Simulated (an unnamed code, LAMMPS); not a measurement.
# How settings change the result for liquid (K,Li)2CO3 at 900 K (96 atoms), part 2 of 2

Aim: see how far forces, energy, pressure and gap of liquid (K,Li)2CO3 at 900 K (96 atoms) move when the settings change, and what each change costs. A setting counts as converged where the r.m.s. difference of forces stays under 1 % of the r.m.s. force.

unnamed code; Kohn-Sham DFT, PBE, PAW (set soft_2), plane waves.

The cell: 16 C, 48 O, 12 K and 20 Li. The network of bonds at the start is that of the classical potential that made the cell. Only the Γ point is sampled, in a cell whose shortest periodic width is 11 Å.

So far. Step 4 (Support functions medium): Forces differ from the reference by 6.1 meV/Å r.m.s., 0.27 % of their size, well within a tolerance of 1 %; the energy by -5.1 meV/atom and the pressure by -0.025 GPa. It took 4.3 min and 15 cycles; the reference's time can't be set against it, since the two runs asked for unlike analyses.

## Step 5: Functional revPBE

This functional strengthens the gradient correction of exchange, which tends to weaken binding against PBE.

This step: Kohn-Sham DFT, revPBE, PAW (set soft_2), plane waves (unnamed code).

input.yaml reads:

```yaml
crystal:
  lattice:
    - [11.03082, 0.0, 0.0]
    - [0.0, 11.03082, 0.0]
    - [0.0, 0.0, 11.03082]
  atoms:
    [... the 96 atom lines of step 3 ...]
kpoints:
  mp_grid: { grid: [1, 1, 1] }
hamiltonian:
  xc: revpbe
scf:
  occupations: { method: fixed }
output:
  forces: true
  stress: true
  populations: true
  dos:
    method: { smearing: { sigma: 0.1 } }
    de: 0.1
    projected: { site_lists: { C: [C], K: [K], Li: [Li], O: [O] } }
  eigenvalues: true
```

Launch:

```sh
dft run input.yaml --threads 4 --pin off --max-ram 8192MiB --backend cpu --events-out ev --progress --plain --runs-dir out
```

Numbers of over 12 decimals in the logs are rounded to 6 here.

The log of the run:

```text
[...]
Crystal: 96 atoms, lattice volume = 1342.219 Å³
Basis set: ecut = 420 eV, 26145 PW (Γ), exchange–correlation on 150×150×150 points (8 copies of the dense FFT grid, shifted against one another)
Bands: 356, of which v1, the nominal top of the filled ones, is band 260 counted from 1 (259 counted from 0)
Symmetry: 1 space group operations
[...]
k-points: 1
[...]
SCF iter   1: F=—  HF=-53961.306129 eV  |F-HF|=—  |Δ(HF+E_count)|=         —  Δρ=4.46e-3  dr2=3.34e-1  ethr=1.77e-3  ⟨swp⟩=5.0  Hψ=1245  notcnv=0  defer=94
[...]
SCF iter   9: F=—  HF=-53961.269648 eV  |F-HF|=—  |Δ(HF+E_count)|=   8.08e-7  Δρ=2.70e-6  dr2=1.04e-7  ethr=2.33e-10  ⟨swp⟩=2.0  Hψ=485  notcnv=0  defer=94
SCF iter  10: F=-53961.269648 eV  HF=-53961.269648 eV  |F-HF|=2.11e-9  |Δ(HF+E_count)|=   1.77e-7  Δρ=1.81e-6  dr2=3.70e-8  ethr=1.92e-11  ⟨swp⟩=15.0  Hψ=2260  notcnv=0
SCF 1 converged in 10 iterations: F = -53961.269648 eV  dr2 = 3.70e-8
[...]
SCF converged after 10 iterations
Free energy (F): -53961.269648 eV
[...]
Internal energy: -53961.269648 eV  (E = F + TS)
E sigma→0 (E₀):  -53961.269648 eV
Fermi energy:    3.385118 eV
[...]
Σ components = -53961.269648   (vs F -53961.269648, Δ=0.00e0)
--- Forces (eV/Å), atoms counted from 1 ---
  atom   1  C     -0.46786221     2.17172940    -3.21883528
  atom   2  O      3.10794851    -6.45566112     0.87033463
  atom   3  O     -2.16785961     1.88586189    -0.48605828
  atom   4  O     -0.48373667     2.34267665     2.51080023
[...]
atom  96  Li     0.12017427    -0.00594954     0.08789407
  max |Σ_I F_I| component: 3.00e-5 eV/Å
--- Stress (GPa, compression-positive) ---
        8.799477      -0.399903       0.891606
       -0.399900      12.763897      -1.143688
        0.891606      -1.143685       7.777036
  P = ⅓ Tr σ = 9.7801 GPa (97.801 kbar)
--- Band table (eV) ---
[...]
--- Löwdin populations: 96 sites ---
  site symbol       q [e]
     0      C      3.3330
     1      O      6.6640
     2      O      6.6814
[...]
95     Li      2.2259
  spilling = 0.009205 (of n_electrons = 520.000000)
```

The job ended after 21 s (4 threads of Arm Neoverse V1, shared host; peak memory 1.6 GiB).

Forces differ from the reference by 84 meV/Å r.m.s., 3.7 % of their size; the pressure by +2.1 GPa and the gap by +0.22 eV.

## Step 6: Cutoff 600 eV

The basis is enlarged, to see how much basis error the reference still holds. It goes from 420 to 600 eV.

This step: Kohn-Sham DFT, PBE, PAW (set soft_2), plane waves (unnamed code).

input.yaml, the sections that differ from step 5:

```yaml
hamiltonian:
  xc: pbe
output:
  forces: true
  stress: true
  populations: true
  dos:
    method: { smearing: { sigma: 0.15 } }
    de: 0.1
    projected: { site_lists: { C: [C], K: [K], Li: [Li], O: [O] } }
  eigenvalues: true
basis:
  ecutwfc: "600 eV"
# crystal, kpoints, scf: as in step 5
```

The log of the run:

```text
[...]
Crystal: 96 atoms, lattice volume = 1342.219 Å³
Basis set: ecut = 600 eV, 44713 PW (Γ), exchange–correlation on 180×180×180 points (8 copies of the dense FFT grid, shifted against one another)
Bands: 356, of which v1, the nominal top of the filled ones, is band 260 counted from 1 (259 counted from 0)
Symmetry: 1 space group operations
[...]
k-points: 1
[...]
SCF iter   1: F=—  HF=-53836.568701 eV  |F-HF|=—  |Δ(HF+E_count)|=         —  Δρ=2.90e-3  dr2=1.37e-1  ethr=1.77e-3  ⟨swp⟩=5.0  Hψ=1261  notcnv=0  defer=94
[...]
SCF iter   8: F=—  HF=-53836.556459 eV  |F-HF|=—  |Δ(HF+E_count)|=   1.05e-6  Δρ=8.12e-6  dr2=8.09e-7  ethr=6.76e-10  ⟨swp⟩=2.0  Hψ=489  notcnv=0  defer=94
SCF iter   9: F=-53836.556459 eV  HF=-53836.556459 eV  |F-HF|=4.67e-8  |Δ(HF+E_count)|=   3.10e-7  Δρ=2.25e-6  dr2=7.51e-8  ethr=1.92e-11  ⟨swp⟩=15.0  Hψ=2579  notcnv=0
SCF 1 converged in 9 iterations: F = -53836.556459 eV  dr2 = 7.51e-8
[...]
SCF converged after 9 iterations
Free energy (F): -53836.556459 eV
[...]
Internal energy: -53836.556459 eV  (E = F + TS)
E sigma→0 (E₀):  -53836.556459 eV
Fermi energy:    3.226619 eV
[...]
Σ components = -53836.556459   (vs F -53836.556459, Δ=0.00e0)
--- Forces (eV/Å), atoms counted from 1 ---
  atom   1  C     -0.41793946     2.15272790    -3.23183595
  atom   2  O      3.02387576    -6.26911853     0.89453010
  atom   3  O     -2.04767403     1.82974877    -0.39596630
  atom   4  O     -0.49951182     2.22610102     2.36234911
[...]
atom  96  Li     0.11679636    -0.00243791     0.11301481
  max |Σ_I F_I| component: 7.98e-5 eV/Å
--- Stress (GPa, compression-positive) ---
        6.745957      -0.384145       0.905024
       -0.384143      10.561246      -1.109015
        0.905024      -1.109013       5.663523
  P = ⅓ Tr σ = 7.6569 GPa (76.569 kbar)
--- Band table (eV) ---
[...]
--- Löwdin populations: 96 sites ---
  site symbol       q [e]
     0      C      3.3370
     1      O      6.6566
     2      O      6.6740
[...]
95     Li      2.2328
  spilling = 0.009418 (of n_electrons = 520.000000)
```

Elapsed: 33 s, on 4 threads; peak memory 2.6 GiB.

Forces differ from the reference by 3.6 meV/Å r.m.s., 0.16 % of their size, well within a tolerance of 1 %; the energy by -4.0 meV/atom. It took 33 s and 9 cycles; the reference's time can't be set against it, since the two runs asked for unlike analyses.

## Step 7: Functional PBEsol

PBEsol restores the gradient expansion of exchange for slowly varying densities and usually gives shorter bonds in solids than PBE.

This step: Kohn-Sham DFT, PBEsol, PAW (set soft_2), plane waves (unnamed code).

Changes to input.yaml since step 6:

```diff
@@ -10,3 +10,3 @@
 hamiltonian:
-  xc: pbe
+  xc: pbesol
 scf:
@@ -16,3 +16,3 @@
   stress: true
-  populations: true
+  populations: intrinsic
   dos:
@@ -22,3 +22 @@
   eigenvalues: true
-basis:
-  ecutwfc: "600 eV"
```

The log of the run:

```text
[...]
Crystal: 96 atoms, lattice volume = 1342.219 Å³
Basis set: ecut = 420 eV, 26145 PW (Γ), exchange–correlation on 150×150×150 points (8 copies of the dense FFT grid, shifted against one another)
Bands: 356, of which v1, the nominal top of the filled ones, is band 260 counted from 1 (259 counted from 0)
Symmetry: 1 space group operations
[...]
k-points: 1
[...]
SCF iter   1: F=—  HF=-53157.204633 eV  |F-HF|=—  |Δ(HF+E_count)|=         —  Δρ=8.01e-3  dr2=6.63e-1  ethr=1.77e-3  ⟨swp⟩=5.0  Hψ=1245  notcnv=0  defer=94
[...]
SCF iter   9: F=—  HF=-53157.025385 eV  |F-HF|=—  |Δ(HF+E_count)|=   1.74e-6  Δρ=4.47e-6  dr2=2.87e-7  ethr=3.68e-10  ⟨swp⟩=2.0  Hψ=481  notcnv=0  defer=94
SCF iter  10: F=-53157.025385 eV  HF=-53157.025385 eV  |F-HF|=2.84e-8  |Δ(HF+E_count)|=   2.85e-7  Δρ=2.51e-6  dr2=8.12e-8  ethr=1.92e-11  ⟨swp⟩=16.0  Hψ=2287  notcnv=0
SCF 1 converged in 10 iterations: F = -53157.025385 eV  dr2 = 8.12e-8
[...]
SCF converged after 10 iterations
Free energy (F): -53157.025385 eV
[...]
Internal energy: -53157.025385 eV  (E = F + TS)
E sigma→0 (E₀):  -53157.025385 eV
Fermi energy:    3.159914 eV
[...]
Σ components = -53157.025385   (vs F -53157.025385, Δ=0.00e0)
--- Forces (eV/Å), atoms counted from 1 ---
  atom   1  C     -0.37329240     2.16690347    -3.26318507
  atom   2  O      2.89766592    -6.05902610     0.89751185
  atom   3  O     -1.86765205     1.76913078    -0.23007114
  atom   4  O     -0.54411155     2.08035149     2.16028913
[...]
atom  96  Li     0.12875240     0.00489125     0.11859947
  max |Σ_I F_I| component: 1.58e-4 eV/Å
--- Stress (GPa, compression-positive) ---
        4.888970      -0.366594       0.891528
       -0.366592       8.583383      -1.095313
        0.891527      -1.095312       3.814606
  P = ⅓ Tr σ = 5.7623 GPa (57.623 kbar)
--- Band table (eV) ---
[...]
--- intrinsic populations: 96 sites ---
  site symbol       q [e]
     0      C      3.3874
     1      O      6.7466
     2      O      6.7551
[...]
95     Li      2.2409
  spilling = 0.000000 (of n_electrons = 520.000000)
```

Wall time 21 s (4 threads); peak memory 1.6 GiB; 81 s of CPU time.

Forces differ from the reference by 113 meV/Å r.m.s., 4.9 % of their size; the pressure by -1.9 GPa and the gap by -0.025 eV.

## Step 8: All settings compared

Differences are against the plane-wave reference (Kohn-Sham DFT, PBE, PAW (set soft_2), plane waves), whose r.m.s. force component is 2.28 eV/Å. Energies are set beside the reference only for runs with its functional, potentials and electron count. The program adds a Pulay correction for the finite basis to its stress, so pressure follows the cutoff otherwise than in a code without one. Times are for 4 threads of Arm Neoverse V1, shared host. The reference's time includes grids, which some other runs skip.

| run | Δ force, r.m.s. (meV/Å) | share of r.m.s. force (%) | Δ energy (meV/atom) | Δ pressure (GPa) | Δ gap (eV) | cycles | time | host memory (GiB) |
| --- | --- | --- | --- | --- | --- | --- | --- | --- |
| reference | - | - | - | - | - | 9 | 23 s | 1.6 |
| support functions medium | 6.13 | 0.269 | -5.14 | -0.0249 | 6.0e-4 | 15 | 4.3 min | 4.3 |
| functional revPBE | 83.8 | 3.67 | - | 2.11 | 0.221 | 10 | 21 s | 1.6 |
| cutoff 600 eV | 3.62 | 0.159 | -4.03 | -0.0141 | 9.0e-4 | 9 | 33 s | 2.6 |
| functional PBEsol | 113 | 4.93 | - | -1.91 | -0.0249 | 10 | 21 s | 1.6 |

## Step 9: The reference in detail

The comparisons rest on this run, so its electronic structure is set out here.

Length of the force by element:

| element | coordination | atoms | mean length of the force (eV/Å) | spread | least | most |
| --- | --- | --- | --- | --- | --- | --- |
| C | all | 16 | 4.02 | 1.05 | 1.44 | 5.59 |
| K | all | 12 | 0.612 | 0.269 | 0.168 | 1.10 |
| Li | all | 20 | 0.655 | 0.246 | 0.163 | 1.03 |
| O | all | 48 | 4.35 | 2.51 | 0.519 | 10.5 |

Löwdin charges by element (they lack the spilled electrons, 0.051 e an atom on average):

| element | coordination | atoms | mean charge (e) | spread | least | most |
| --- | --- | --- | --- | --- | --- | --- |
| C | all | 16 | 0.651 | 0.0207 | 0.623 | 0.698 |
| K | all | 12 | 0.848 | 0.0156 | 0.821 | 0.875 |
| Li | all | 20 | 0.770 | 0.0196 | 0.741 | 0.806 |
| O | all | 48 | -0.648 | 0.042 | -0.722 | -0.553 |

Density of states as counts of states in windows of 1 eV (from the Fermi level), total and the larger projections:

| from (eV) | to (eV) | total | O p | C p | O s | K p |
| --- | --- | --- | --- | --- | --- | --- |
| -14 | -13 | 43.5 | 0.4 | 0.1 | 0.1 | 42.8 |
| -13 | -12 | 23.1 | 0.3 | 0.0 | 0.0 | 22.7 |
| -12 | -9 | 0.0 | 0.0 | 0.0 | 0.0 | 0.0 |
| -9 | -8 | 18.6 | 10.4 | 0.3 | 5.0 | 0.1 |
| -8 | -7 | 41.8 | 24.9 | 8.0 | 6.1 | 0.2 |
| -7 | -6 | 63.3 | 40.7 | 12.6 | 8.0 | 0.3 |
| -6 | -5 | 4.3 | 2.8 | 0.6 | 0.7 | 0.0 |
| -5 | -4 | 0.0 | 0.0 | 0.0 | 0.0 | 0.0 |
| -4 | -3 | 30.0 | 28.2 | 0.1 | 0.1 | 0.1 |
| -3 | -2 | 78.2 | 75.1 | 0.2 | 0.2 | 0.1 |
| -2 | -1 | 29.7 | 28.9 | 0.1 | 0.1 | 0.0 |
| -1 | 0 | 20.9 | 20.5 | 0.0 | 0.0 | 0.0 |
| 0 | 1 | 1.3 | 1.3 | 0.0 | 0.0 | 0.0 |
| 1 | 2 | 0.0 | 0.0 | 0.0 | 0.0 | 0.0 |
| 2 | 3 | 2.0 | 0.1 | 0.1 | 0.3 | 0.0 |
| 3 | 4 | 9.7 | 1.5 | 1.8 | 0.5 | 0.0 |
| 4 | 5 | 26.3 | 5.5 | 5.8 | 0.7 | 0.0 |

With fixed occupations the program's Fermi level is the highest filled level; weight inside the gap is the broadening of levels at its edges.

Between -26 and -14 eV lie 101 more states.

The stored curve holds about 456 of the 520 electrons; the rest, give or take the few that broadening carries across the Fermi level, lie in deeper levels below its range.

The levels nearest the highest filled one (over half full), pooled over k-points and spins:

| level less the highest filled one (eV) | occupation |
| --- | --- |
| -0.438 | 2 |
| -0.326 | 2 |
| -0.260 | 2 |
| -0.255 | 2 |
| -0.219 | 2 |
| 0 | 2 |
| 2.58 | 0 |
| 3.30 | 0 |
| 3.50 | 0 |
| 3.61 | 0 |
| 3.72 | 0 |
| 3.94 | 0 |

Valence density in the bc plane at fractional x = 0.559, with atoms of O and C and K and Li within 0.2 Å of it. It is the smooth field of the valence electrons, not physical close to the nuclei.

Values in e/Å³, 13 rows by 16 columns, each cell a mean:
```
3.3 0.8 0.0 0.0 0.0 0.0 0.2 0.2 0.0 0.0 0.1 0.7 1.0 0.2 0.1 0.9
0.2 0.1 0.0 0.0 0.0 0.2 3.0 2.9 0.3 0.0 0.0 0.3 0.4 0.1 0.0 0.1
0.0 0.0 0.0 0.0 0.0 0.2 2.0 1.9 0.2 0.0 0.0 0.1 0.0 0.0 0.0 0.0
0.0 0.2 0.5 0.2 0.5 1.9 0.1 0.1 0.1 0.1 0.2 0.3 0.1 0.1 0.1 0.1
0.2 1.8 4.7 1.1 0.3 0.5 0.0 0.1 0.1 0.4 0.6 0.3 0.1 0.8 2.7 1.3
0.1 0.6 2.1 1.8 1.9 1.2 0.1 0.1 0.1 0.7 3.3 1.4 0.1 1.1 3.2 1.6
0.0 0.0 0.3 0.7 1.7 1.4 0.2 2.4 0.7 0.7 3.8 1.6 0.1 0.1 0.3 0.1
0.0 0.1 0.1 0.1 0.1 0.1 0.1 0.9 0.3 0.1 0.2 0.1 0.1 0.1 0.0 0.0
1.1 2.7 0.5 0.1 0.0 0.0 0.0 0.0 0.0 0.1 0.2 0.2 1.1 1.8 0.2 0.1
1.7 4.3 1.9 0.8 0.2 0.0 0.0 0.0 0.1 1.0 1.7 1.4 3.0 4.0 0.5 0.1
0.2 0.5 1.2 1.7 0.7 0.1 0.1 0.0 0.1 0.4 0.9 1.6 0.8 0.3 0.2 1.3
0.1 0.1 0.1 0.3 0.2 0.1 0.2 0.2 0.0 0.0 0.3 0.8 0.3 0.1 0.0 0.2
2.1 0.5 0.0 0.0 0.0 0.0 0.1 0.1 0.0 0.0 0.1 0.2 0.2 0.1 0.1 0.6
```
Columns run along b (11.0 Å), rows up along c (11.0 Å). Atoms in or near the plane, at fractional coordinates: O at (0.66, 0.52), C at (0.16, 0.22), O at (0.07, 0.29), O at (0.43, 0.85), O at (0.14, 0.63), C at (0.72, 0.22), O at (0.82, 0.28), K at (0.90, 0.60), Li at (0.47, 0.47).

Electrostatic potential energy in the bc plane at fractional x = 0.559, with atoms of O and C and K and Li within 0.2 Å of it. With pseudopotentials it is smooth inside the atoms' cores, unlike the true potential.

Ten even steps from '0' (-42 eV) to '9' (8 eV), each cell a mean:
```
0169999999999999999998656789994
6699999999999999999997545789998
9999999999995248999998767899999
9999999999971017999999988999999
9999999999985348999999999999999
9999999987789999999999999999999
9999999974358999999999999999899
9996358974468999998889999986678
9982016888789999987568999841026
8995101478999999997557999720005
9999600033599999998302799852137
9999842432499866898201699987778
9999988887998622689756999999999
9999999999999755799999999999999
9999999999999888999999999999999
9756999999999999999999998789999
8201688999999999999888772027999
8300115899999999997453121027999
8874001689999999998540004689877
7887434589999999999984248999744
7899888899998889999998789999765
9999999999998889999999999999988
8899999999998889999999999999999
2379999999999999999999888899996
```
Columns run along b (11.0 Å; values clipped at the 3rd and 97th percentile), rows up along c (11.0 Å). Atoms in or near the plane, at fractional coordinates: O at (0.66, 0.52), C at (0.16, 0.22), O at (0.07, 0.29), O at (0.43, 0.85), O at (0.14, 0.63), C at (0.72, 0.22), O at (0.82, 0.28), K at (0.90, 0.60), Li at (0.47, 0.47).

Mean Löwdin charges: C +0.65, K +0.85, Li +0.77, O -0.65 e (they miss 0.94 % of the electrons, so they add up to more than the cell's charge).

## Step 10: Local order

These statistics describe the geometry on which the runs were made.

Density 1.94 g/cm³, 13.98 Å³ an atom.

Pair distribution functions g(r), in bins of 0.2 Å:

| r (Å) | total | O-O | O-Li | O-C | O-K | Li-Li | Li-C |
| --- | --- | --- | --- | --- | --- | --- | --- |
| 1.10 | 0.34 | 0.00 | 0.00 | 2.02 | 0.00 | 0.00 | 0.00 |
| 1.30 | 3.20 | 0.00 | 0.00 | 19.18 | 0.00 | 0.00 | 0.00 |
| 1.50 | 0.00 | 0.00 | 0.00 | 0.00 | 0.00 | 0.00 | 0.00 |
| 1.70 | 0.00 | 0.00 | 0.00 | 0.00 | 0.00 | 0.00 | 0.00 |
| 1.90 | 0.71 | 0.00 | 3.39 | 0.00 | 0.00 | 0.00 | 0.00 |
| 2.10 | 1.85 | 3.11 | 5.05 | 0.00 | 0.00 | 0.00 | 0.35 |
| 2.30 | 0.94 | 1.63 | 1.59 | 0.00 | 0.00 | 0.00 | 2.86 |
| 2.50 | 0.52 | 0.00 | 0.90 | 0.00 | 0.73 | 0.44 | 3.19 |
| 2.70 | 0.79 | 0.12 | 0.84 | 0.00 | 2.54 | 1.46 | 2.26 |
| 2.90 | 0.92 | 0.56 | 0.52 | 0.08 | 1.89 | 3.16 | 2.94 |
| 3.10 | 0.98 | 1.29 | 0.46 | 0.14 | 2.12 | 1.40 | 1.56 |
| 3.30 | 1.16 | 1.33 | 0.76 | 0.83 | 1.37 | 0.72 | 1.69 |
| 3.50 | 1.05 | 0.98 | 1.17 | 1.17 | 0.60 | 0.64 | 0.82 |
| 3.70 | 0.99 | 0.71 | 1.01 | 0.71 | 1.49 | 1.58 | 0.24 |
| 3.90 | 1.13 | 1.04 | 1.13 | 1.83 | 0.80 | 0.87 | 0.22 |
| 4.10 | 0.97 | 0.92 | 0.82 | 1.58 | 0.72 | 1.12 | 0.39 |
| 4.30 | 1.08 | 1.10 | 1.15 | 1.21 | 0.65 | 0.72 | 0.36 |
| 4.50 | 0.99 | 1.15 | 0.60 | 1.24 | 1.29 | 1.17 | 0.57 |
| 4.70 | 0.83 | 0.84 | 0.93 | 0.82 | 0.76 | 0.48 | 0.30 |
| 4.90 | 0.87 | 1.21 | 0.76 | 0.96 | 0.70 | 0.44 | 0.76 |
| 5.10 | 1.06 | 1.06 | 0.98 | 1.23 | 1.03 | 0.82 | 0.97 |
| 5.30 | 0.96 | 1.18 | 0.81 | 0.92 | 0.89 | 1.04 | 1.07 |

Local excerpt of 13 atoms (numbers count through the whole input) about O59, which bears the longest force; x, y, z are measured from there.

| atom | x | y | z | distance (Å) | Löwdin charge (e) | Fx | Fy | Fz (eV/Å) |
| --- | --- | --- | --- | --- | --- | --- | --- | --- |
| O59 | 0.00 | 0.00 | 0.00 | 0.00 | -0.58 | -5.95 | 8.33 | -2.35 |
| C57 | 0.73 | -0.83 | 0.43 | 1.18 | 0.64 | -1.49 | -4.11 | -2.29 |
| O60 | 1.19 | -1.50 | -0.58 | 2.00 | -0.72 | 4.12 | -2.85 | -0.55 |
| O58 | 0.49 | -1.24 | 1.58 | 2.07 | -0.64 | 2.02 | -2.12 | 4.51 |
| Li78 | -1.95 | -0.44 | 0.64 | 2.10 | 0.81 | 0.52 | 0.89 | 0.02 |
| Li81 | 1.85 | -0.42 | -2.09 | 2.82 | 0.76 | 0.20 | -0.15 | -0.02 |
| O22 | -1.77 | 2.15 | 0.63 | 2.86 | -0.65 | -4.88 | -4.00 | -5.68 |
| O35 | 2.07 | 2.22 | 0.30 | 3.05 | -0.60 | -4.96 | -0.02 | -2.85 |
| K75 | -1.45 | -2.13 | -1.77 | 3.13 | 0.84 | -0.08 | 0.10 | -0.64 |
| K74 | 0.41 | 2.68 | -1.82 | 3.26 | 0.83 | 0.36 | -0.71 | 0.43 |
| O24 | -0.80 | 2.28 | 2.47 | 3.46 | -0.69 | 1.74 | -2.06 | 4.99 |
| C21 | -1.28 | 2.85 | 1.48 | 3.46 | 0.70 | 1.64 | -4.09 | 2.21 |
| K68 | 1.35 | 0.86 | 3.19 | 3.57 | 0.83 | 0.08 | 0.49 | -0.99 |

## Step 11: What came out

| Quantity | Value |
| --- | --- |
| free energy per atom | -560.7934 eV/atom |
| pressure | 7.671 GPa |
| r.m.s. force component | 2.284 eV/Å |
| gap (highest filled to lowest empty level) | 2.582 eV |
| wall time of the 5 DFT runs | 6 min |

**Reading.** Tightening the reference moves its forces by 0.16 % with a cutoff of 600 eV, within the tolerance. No finished run tests a denser k-mesh on its own, so convergence there is open. Of the other numerical variants, support functions medium (0.27 %) stays within 1 % of the reference. Among the changes of functional, dispersion, potentials or spin set against this reference, functional PBEsol moves the forces most, by 113 meV/Å r.m.s. (4.9 %). At 96 atoms the run with support functions medium takes roughly 11 times the time of plane waves (whose run also made extra analyses, so the like-for-like ratio is larger), in 15 SCF cycles against 9. In energy the support functions at preset levels lie below plane waves at 420 eV. Their grid holds more waves than that cutoff, so part of the difference is likely the reference's own basis error.

Filled and empty levels are parted by 2.58 eV (at Γ alone); a semilocal functional tends to put such gaps too low. In a disordered cell it changes from sample to sample and from frame to frame.

What to keep in mind: The force components of 2.3 eV/Å r.m.s. come partly from thermal motion and partly from the difference between the classical potential and DFT. The stress is far from hydrostatic: its diagonal is 6.8, 10.6, 5.7 GPa, compression counted positive. The pressure of 7.7 GPa is that of one thermal frame, in which the classical model's bond lengths enter as well as the volume, without the kinetic term.

[Logs are printed without paths, hosts, clocks, repeated set-up lines and the standing remarks that a program may print on its own settings, such as how far it seeks lower states.]

[Hosts, paths, dates, database ids (printed as entryN), source tags and the programs' standing remarks are cut or masked in the printed files.]
